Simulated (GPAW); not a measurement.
# 2H-CrSeTe monolayer: simulated STM images, part 2 of 2

Aim: Tersoff-Hamann images of 2H-CrSeTe monolayer at several biases.

GPAW 26.7.0; GPAW, PAW setups; layer in a repeated cell with vacuum, relaxation of atoms and in-plane cell (the session's first sound run).

So far. Step 2 (Relaxing the atoms): The relaxation lowered the energy of the cell by 0.0619 eV (energies extrapolated to zero smearing; the optimiser's log prints free energies). The largest force left on a free atom is 0.020 eV/Å.

## 3. The slab's potential (continued)

Level of this step: GPAW, PAW setups; slab in vacuum (GPAW).

Tip height over the top atom over a1 and a2. Sample bias 1.5 V, constant current at the mean current 4.0 Å over the top atom.

Values in Å, 16 rows by 16 columns:
```
3.973 3.978 3.983 3.987 3.992 3.998 4.004 4.007 4.007 4.004 3.998 3.992 3.987 3.983 3.978 3.973
3.982 3.983 3.986 3.993 4.002 4.005 4.005 4.004 4.005 4.005 4.002 3.993 3.986 3.983 3.982 3.980
3.988 3.987 3.993 4.006 4.011 4.007 4.004 4.004 4.007 4.011 4.006 3.993 3.987 3.988 3.987 3.987
3.991 3.992 4.002 4.011 4.010 4.007 4.007 4.007 4.010 4.011 4.002 3.992 3.991 3.992 3.991 3.992
3.996 3.998 4.005 4.007 4.007 4.011 4.011 4.007 4.007 4.005 3.998 3.996 3.998 3.998 3.998 3.998
4.002 4.004 4.005 4.004 4.007 4.011 4.007 4.004 4.005 4.004 4.002 4.003 4.005 4.005 4.005 4.003
4.008 4.007 4.004 4.004 4.007 4.007 4.004 4.004 4.007 4.008 4.007 4.007 4.009 4.009 4.007 4.007
4.010 4.007 4.005 4.007 4.010 4.007 4.005 4.007 4.010 4.010 4.009 4.008 4.008 4.008 4.009 4.010
4.008 4.004 4.005 4.011 4.011 4.005 4.004 4.008 4.010 4.010 4.008 4.005 4.005 4.008 4.010 4.010
4.002 3.998 4.002 4.006 4.002 3.998 4.002 4.007 4.009 4.008 4.002 3.998 4.002 4.008 4.009 4.007
3.996 3.992 3.993 3.993 3.992 3.996 4.003 4.007 4.008 4.005 3.998 3.998 4.005 4.008 4.007 4.003
3.991 3.987 3.986 3.987 3.991 3.998 4.005 4.009 4.008 4.005 4.002 4.005 4.008 4.009 4.005 3.998
3.988 3.983 3.983 3.988 3.992 3.998 4.005 4.009 4.008 4.008 4.008 4.008 4.009 4.005 3.998 3.992
3.982 3.978 3.982 3.987 3.991 3.998 4.005 4.007 4.009 4.010 4.009 4.007 4.005 3.998 3.991 3.987
3.973 3.973 3.980 3.987 3.992 3.998 4.003 4.007 4.010 4.010 4.007 4.003 3.998 3.992 3.987 3.980
3.969 3.973 3.982 3.988 3.991 3.996 4.002 4.008 4.010 4.008 4.002 3.996 3.991 3.988 3.982 3.973
```
Columns: a1 from 0 to 0.938; rows upwards: a2 from 0 to 0.938.

Local density of states summed over the bias window over a1 and a2. Sample bias 1.5 V, constant height 4.0 Å over the top atom.

Ten even steps from '_' (1.58 × 1e-5 arbitrary) to '@' (1.72 × 1e-5 arbitrary):
```
__..::--++**%%%%%%%%**++--::..__
::::--++##%%%%%%%%%%##++--::::::
==--++%%@@@@%%%%@@@@%%++--==----
==++##@@@@%%%%%%@@@@##++==++==++
****%%@@%%@@@@%%@@%%************
##%%%%%%%%@@%%%%%%%%####%%%%%%##
@@%%%%%%%%%%%%%%%%@@%%@@@@@@@@%%
@@%%%%@@@@@@%%%%@@@@@@@@@@@@@@@@
@@%%%%@@@@%%%%@@@@@@%%%%%%%%@@@@
##**##%%##**##%%@@%%##**##%%@@%%
**++++++++**##@@@@%%****%%@@@@##
==------==**%%@@@@%%##%%@@@@%%**
==::::==++**%%@@@@%%%%@@@@%%**++
::..::--==**%%@@@@@@@@@@%%**==--
____::--++**##%%@@@@%%##**++--::
____::====**##@@@@@@##**====::__
```
Columns: a1 from 0 to 0.938; rows upwards: a2 from 0 to 0.938.

The layer is gapped, so the Fermi level lies somewhere inside the gap, set by smearing and numerics, and these work functions are no property of the material; the band edges below the vacuum level are. The potential is flat to 3.3e-5 eV/Å where it is read, so the vacuum is wide enough.

## 4. A changed run

One more run, with changed settings.

File run.py:

```python
import json
import numpy as np
from ase import Atoms
from gpaw import GPAW, PW

slab = Atoms(
    ['Te', 'Cr', 'Se'],
    positions=[
        [0.00000, 1.93156, 8.00000],
        [-0.00000, -0.00000, 9.76966],
        [-0.00000, 1.93156, 11.27846]],
    cell=[[3.34555, -0.0, 0.0], [-1.67278, 2.89734, 0.0], [0.0, 0.0, 19.2785]],
    pbc=[True, True, False])

slab.calc = GPAW(mode=PW(400), xc='PBE', kpts={'size': (9, 9, 1), 'gamma': True},
                 occupations={'name': 'fermi-dirac', 'width': 0.05}, nbands='160%',
                 convergence={'density': 1e-05}, maxiter=100,
                 poissonsolver={'dipolelayer': 'xy'},
                 symmetry={'tolerance': 1e-3}, txt='slab.txt')
result = {}
energy = slab.get_potential_energy()
fermi = slab.calc.get_fermi_level()
v = slab.calc.get_electrostatic_potential().mean((0, 1)) - fermi
n = slab.calc.get_pseudo_density().mean((0, 1))
L = slab.cell[2, 2]
z = np.arange(len(v)) * L / len(v)
low, high = slab.positions[:, 2].min(), slab.positions[:, 2].max()
below, above = np.interp([low - 1.0, high + 1.0], z, v)
slopes = [np.interp(x, z, np.gradient(v, z)) for x in (low - 1.0, high + 1.0)]
eps = np.array([[slab.calc.get_eigenvalues(k, s) for k in range(len(slab.calc.get_ibz_k_points()))]
                for s in range(slab.calc.get_number_of_spins())]) - fermi
top, bottom = eps[eps < 0].max(), eps[eps > 0].min()
dipole = slab.get_dipole_moment()[2]
print(f'energy {energy:.4f} eV, Fermi level {fermi:.4f} eV, dipole {dipole:.5f} e A')
print(f'potential 1.0 A off the faces, from the Fermi level: lower {below:.4f} eV, upper {above:.4f} eV')
print(f'slope of the potential there: lower {slopes[0]:.5f}, upper {slopes[1]:.5f} eV/A')
print(f'nearest levels on the mesh: {top:.4f} and {bottom:.4f} eV')
print('magnetic moment', round(slab.get_magnetic_moment(), 3))
result.update(energy=energy, fermi=fermi, dipole=dipole, below=below, above=above, slopes=slopes, edges=[top, bottom],
              z=z.tolist(), v=v.tolist(), n=n.tolist(), positions=slab.positions.tolist(),
              forces=slab.get_forces(apply_constraint=False).tolist(), moments=slab.get_magnetic_moments().tolist())
json.dump(result, open('result.json', 'w'))
```

Command:

```bash
$ OMP_NUM_THREADS=1 OPENBLAS_NUM_THREADS=1 python run.py
```

The log of the run:

```text
energy -16.8391 eV, Fermi level -0.5048 eV, dipole -0.04240 e A
potential 1.0 A off the faces, from the Fermi level: lower -0.1808 eV, upper 2.4002 eV
slope of the potential there: lower -12.23468, upper 8.15993 eV/A
nearest levels on the mesh: -0.3462 and 0.2876 eV
magnetic moment 0.0
```

Elapsed: 16 s, on 1 thread of Arm Neoverse V1, shared host; peak memory 0.17 GiB.

The run finished. A setting was moved off its sound value on purpose, so it serves as a test and not as the result.

The fault put into the input: the potential probed 1 A off the face (probe = 1.0).

## 5. What came out

```yaml
work_function_upper_and_lower_face_fermi_level_placed_in_the_gap_by_the_smearing: 5.132 and 4.344 eV
ionisation_energy_from_the_upper_face_highest_filled_level_on_the_mesh: 5.48 eV
electron_affinity_from_the_upper_face_lowest_empty_kohn_sham_level_on_the_mesh: 4.84 eV
dipole_along_the_normal: -0.0424 e Å
corrugation_at_minus_2_v: 0.226 Å
corrugation_at_minus_1_v: 0.159 Å as printed, 0.13 Å or less without short-wave noise
corrugation_at_1p5_v: 0.0421 Å
```

At -1 V GPAW's map carries short-wave noise, which can't be real at this height: without waves under 1.5 Å it spans 0.13 Å against 0.16 Å printed. The reading below uses the filtered value, which may still be too high. The corrugation at constant current is largest at -2 V, where the tip height varies by 0.23 Å over the cell. Negative sample bias images filled states, positive bias empty ones. The two faces differ by 0.79 eV, the step that the slab's dipole makes (e p/(ε0 A) gives 0.79 eV), so the dipole layer is needed. The levels nearest the Fermi level on the mesh lie 0.634 eV apart, so the slab is gapped there: the smearing puts the Fermi level inside the gap, and from either face the ionisation energy is the work function plus 0.35 eV. Both are Kohn-Sham levels on the mesh, and semilocal gaps are too small, so the affinity tends to come out too large and the ionisation energy too small. The images are of Tersoff-Hamann type: an s-wave tip, no tip-sample forces, heights closer than in a microscope. The starting lattice was a guess from atomic radii; the relaxation moved it by -3 %. With elements this heavy, spin-orbit coupling can move band edges by tenths of an eV. The relaxation of atoms and cell ran in a fully periodic cell without the dipole layer, so the atoms of this polar layer felt a small spurious field. Biases count from a Fermi level whose place in the gap is arbitrary, so only their reach past the band edges has a meaning. The runs had no spin polarisation, so a magnetic state, which thin layers of d-metal atoms can have, wasn't tested. The layer's cell and atoms come from the relaxation; spin-orbit coupling and temperature are left out.

[Logs are printed without paths, hosts, clocks, repeated set-up lines and the standing remarks that a program may print on its own settings, such as how far it seeks lower states.]

[Hosts, paths, dates, database ids (printed as entryN), source tags and the programs' standing remarks are cut or masked in the printed files.]
